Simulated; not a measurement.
# Band gap of PtSe2/PtSe2 (1T multilayer) from density functionals to GW, part 2 of 2

Wanted: a ladder of band gaps for PtSe2/PtSe2 (1T multilayer), from density functionals to G0W0.

Density functionals, hybrids and G0W0, plane waves, PAW. Known limits of the many-body steps: finite bands, screening cutoff and k mesh; no spin-orbit coupling in G0W0; no spin polarisation; screening cutoff under 40 eV in some runs.

So far. Step 4 (HSE06 on the 6×6×1 mesh): Over mesh and listed points the gap is 0.597 eV, from k = (0.100, 0.000, 0.000) to k = (0.250, 0.000, 0.000). The least direct gap found is 1.237 eV, at k = (0.100, 0.100, 0.000). On the 6×6×1 mesh alone the same run gives 1.019 eV, so that mesh misses an edge of HSE06: 1.019 − 0.597 = +0.422 eV. HSE06 against LDA: 0.597 − 0.147 = +0.450 eV. The runs also differ in occupations, so how much of this comes from the functional alone is not known.

In doubt: masses and optical values from hybrid runs of this build are listed as unsure (step 6), which bears on the screening that GW takes from such a start.

## 6. G0W0@HSE06, 6×6×1 mesh, 278 empty bands, screening to 42 eV

This step: G0W0 on HSE06, plane waves, PAW.

The input, input.yaml:

```yaml
crystal:
  lattice:
    - [3.707607627, 0.0, 0.0]
    - [-1.8538038135, 3.2108823923, 0.0]
    - [0.0, 0.0, 37.9]
  atoms:
    - { symbol: Pt, position: [0.0, 0.0, 0.4372229916] }
    - { symbol: Se, position: [0.3333333333, 0.6666666667, 0.4704686262] }
    - { symbol: Se, position: [0.6666666667, 0.3333333333, 0.4032455286] }
    - { symbol: Pt, position: [0.0, 0.0, 0.5627770084] }
    - { symbol: Se, position: [0.3333333333, 0.6666666667, 0.5967544714] }
    - { symbol: Se, position: [0.6666666667, 0.3333333333, 0.5295313738] }
  periodic: [true, true, false]
kpoints:
  mp_grid: { grid: [6, 6, 1] }
hamiltonian:
  xc: hse06
scf:
  occupations: { method: fixed }
gw:
  n_empty_bands: 278
  ecut_chi: 42
  qp_bands: [v2, c2]
  qp_kpoints: band_edges
  screening: { model: contour_deformation }
```

The run is started by

```bash
$ dft run input.yaml --threads 3 --pin off --max-ram 92160MiB --backend cuda --events-out ev --progress --plain --runs-dir out --devices 1 --max-vram 13GiB
```

Numbers of over 12 decimals in the logs are rounded to 6 here.

The log of the run:

```text
GPUs: using 1 of 1 available (devices: 1).
[...]
GPU FFT provider: cuFFT
GPU libraries: cuBLAS 13.8.2, cuFFT 12.4.0, cuSOLVER 12.3.4
Crystal: 6 atoms, lattice volume = 451.188 Å³
Basis set: ecut = 420 eV, 8827 PW (Γ)
Bands: 60, of which v1, the nominal top of the filled ones, is band 50 counted from 1 (49 counted from 0)
Symmetry: 12 space group operations
[...]
k-points: 7 of 36
[...]
1    51     -3.7799   -16.5644    -2.2598   -19.5476  0.7666    -3.0426    -3.0566  root
     1    52     -3.3918   -15.4150    -2.4286   -18.5353  0.7642    -2.6868    -2.7002  root
[...]
6    49     -7.4436   -23.2358     2.9979   -20.8201  0.7379    -6.8704    -6.8614  root
     6    50     -7.4436   -23.2358     2.9979   -20.8201  0.7379    -6.8704    -6.8614  root
     6    51     -4.1813   -16.7140    -2.5422   -19.9853  0.7630    -3.4381    -3.4521  root
     6    52     -4.1813   -16.7140    -2.5422   -19.9853  0.7630    -3.4381    -3.4521  root
[key lines of the parts left out:]
Free energy (F): -46935.057359 eV
Fermi energy:    -5.199789 eV
```

The job ended after 1.9 min (1 × NVIDIA H100 80GB HBM3 (shared by 6 runs) with 3 threads of AMD EPYC 7R13 (Zen 3), shared host; peak memory 2.6 GiB; 1.9 min of CPU time).

This step gave:

```
bands summed                                    : 328
plane waves in the screening matrix             : 239
G0W0 gap over the corrected points              : 1.422 eV
k of the valence top                            : 0, 0, 0
k of the conduction bottom                      : 0.3333, 0.3333, 0
starting gap on the mesh                        : 1.019 eV
Z at the valence top                            : 0.7707
Z at the conduction bottom                      : 0.7630
least direct G0W0 gap over the corrected points : 2.019 eV
```

Over 6 of 7 irreducible mesh points the G0W0 gap is 1.422 eV, from k = Γ to k = (0.333, 0.333, 0.000). The HSE06 gap of this run on the mesh is 1.019 eV. The two states that bound the G0W0 gap lie that far apart at the start, so the correction of the gap is 1.422 − 1.019 = +0.403 eV. G0W0@HSE06 against G0W0@LDA with 650 bands: 1.422 − 1.151 = +0.271 eV. The runs also differ in empty bands (600 and 278) and screening cutoff (eV) (70.0 and 42), so how much of this comes from the start alone is not known.

## 7. Gap and time by level

Each gap is the least one over the points named; times are wall times on shared hosts, not benchmarks. A G0W0 time includes the run's own self-consistent start. Runs with listed points see these and the mesh alone, so an edge that moves elsewhere is missed. Rows marked * are further runs, not shown as steps, whose inputs differ from the G0W0 step on the same start in the columns given; solver thresholds can differ too.

| level | mesh | files, cutoff | bands summed, screening | points | gap (eV) | valence top | conduction bottom | least direct gap (eV) | time |
| --- | --- | --- | --- | --- | --- | --- | --- | --- | --- |
| LDA | 6×6×1 | soft_2 PAW, 420 eV | - | mesh and path | 0.147 | (0.100, 0.000, 0.000) | (0.250, 0.000, 0.000) | 0.746 | 16 s |
| LDA+SOC | 6×6×1 | soft_2 PAW, 420 eV | - | mesh and listed points | 0.161 | (0.100, 0.000, 0.000) | (0.250, 0.000, 0.000) | 0.735 | 15 s |
| HSE06 | 6×6×1 | soft_2 PAW, 420 eV | - | mesh and listed points | 0.597 | (0.100, 0.000, 0.000) | (0.250, 0.000, 0.000) | 1.237 | 63 s |
| G0W0@LDA* | 6×6×1 | soft_2 PAW, 420 eV | 289, 38 eV | 6 of 7 irreducible mesh points | 1.102 | Γ | (0.333, 0.333, 0.000) | 1.666 | 21 s |
| G0W0@LDA | 6×6×1 | soft_2 PAW, 420 eV | 650, 70 eV | 6 of 7 irreducible mesh points | 1.151 | Γ | (0.333, 0.333, 0.000) | 1.701 | 78 s |
| G0W0@HSE06 | 6×6×1 | soft_2 PAW, 420 eV | 328, 42 eV | 6 of 7 irreducible mesh points | 1.422 | Γ | (0.333, 0.333, 0.000) | 2.019 | 1.9 min |

## 8. Summary of results

```
LDA, over mesh and path                                          : 0.147 eV
LDA+SOC, over mesh and listed points                             : 0.161 eV
HSE06, over mesh and listed points                               : 0.597 eV
G0W0@LDA (650 bands, 6×6×1), over 6 of 7 irreducible mesh points : 1.151 eV
G0W0@HSE06, over 6 of 7 irreducible mesh points                  : 1.422 eV
known limits                                                     : finite bands, screening cutoff and k mesh; no spin-orbit coupling in G0W0; no spin polarisation; screening cutoff under 40 eV in some runs
```

What this shows: The rows run from 0.147 eV (LDA) to 1.422 eV (G0W0@HSE06). They differ in bands and screening cutoff of G0W0 and the points over which the gap was sought as well as in level, so only pairs that share these are like for like. LDA+SOC against LDA: 0.161 − 0.147 = +0.014 eV, with the same mesh, set of files (read in its fully relativistic form for the spin-orbit run) and cutoff, and both edges at the same k points. The spin-orbit run sees mesh and listed points alone, so its gap is an upper bound: the coupling can move an edge off these points, and the change over the zone, its sign included where it is small, is not known. G0W0@LDA (650 bands, 6×6×1) moves the gap of its own start on the mesh by 1.151 − 0.625 = +0.526 eV, between the same two levels. Over mesh and path, LDA puts the valence top at k = (0.100, 0.000, 0.000) and conduction bottom at k = (0.250, 0.000, 0.000), where no G0W0 correction was computed. The G0W0 gap over the whole zone is therefore not known from this run; at its settings it can only be equal to or under the 1.151 eV found, and no correction is carried over from another point. For the start itself the gap is 0.147 eV over mesh and path and 0.625 eV on the mesh of the G0W0 run, in runs that differ in occupations. G0W0@HSE06 moves the gap of its own start on the mesh by 1.422 − 1.019 = +0.403 eV, between the same two levels. Over mesh and listed points, HSE06 puts the valence top at k = (0.100, 0.000, 0.000) and conduction bottom at k = (0.250, 0.000, 0.000), where no G0W0 correction was computed. The G0W0 gap over the whole zone is therefore not known from this run; at its settings it can only be equal to or under the 1.422 eV found, and no correction is carried over from another point. For the start itself the gap is 0.597 eV over mesh and listed points and 1.019 eV on the mesh of the G0W0 run. What spin-orbit coupling does to the G0W0 levels was not computed, so no sum with the G0W0 gap is formed. For G0W0@LDA: from 289 bands and 38 eV to 650 bands and 70 eV the gap moves by 1.151 − 1.102 = +0.049 eV; bands and screening cutoff rise together, so their parts are not told apart. Two runs can't test a law of convergence, so the limit is not known. The other G0W0 rows are shown at one basis each (328 bands), so their distance from the limit is not known here. The G0W0 runs are scalar-relativistic. The runs have no spin polarisation, and the cell holds Pt; whether a magnetic state lies lower is not shown here. Where d states form a band edge, one-shot GW is known to depend on its start; the orbital character of the edges was not analysed here. No pair of G0W0 runs that differ in the mesh alone is shown (6×6×1 is a supercell whose nearest images lie 22 Å apart), so the error from the mesh is not known here. G0W0 is shown with one set of atomic data (soft_2 PAW), so the error from the files is not known here. A screening cutoff under 40 eV is crude: G0W0@LDA with 289 bands at 38 eV.

[Paths, hosts, dates, memory and timing lines, banners, echoed tables and standing remarks are left out of the program output.]

[Logs are printed without paths, hosts, clocks, repeated set-up lines and the standing remarks that a program may print on its own settings, such as how far it seeks lower states.]

[Runs of the session that timed out or met a known fault of the program may be left out.]

[Cells called generated may have been cut or substituted from an entry of the Crystallography Open Database or the Materials Project.]

[Hosts, paths, dates, database ids (printed as entryN), source tags and the programs' standing remarks are cut or masked in the printed files.]
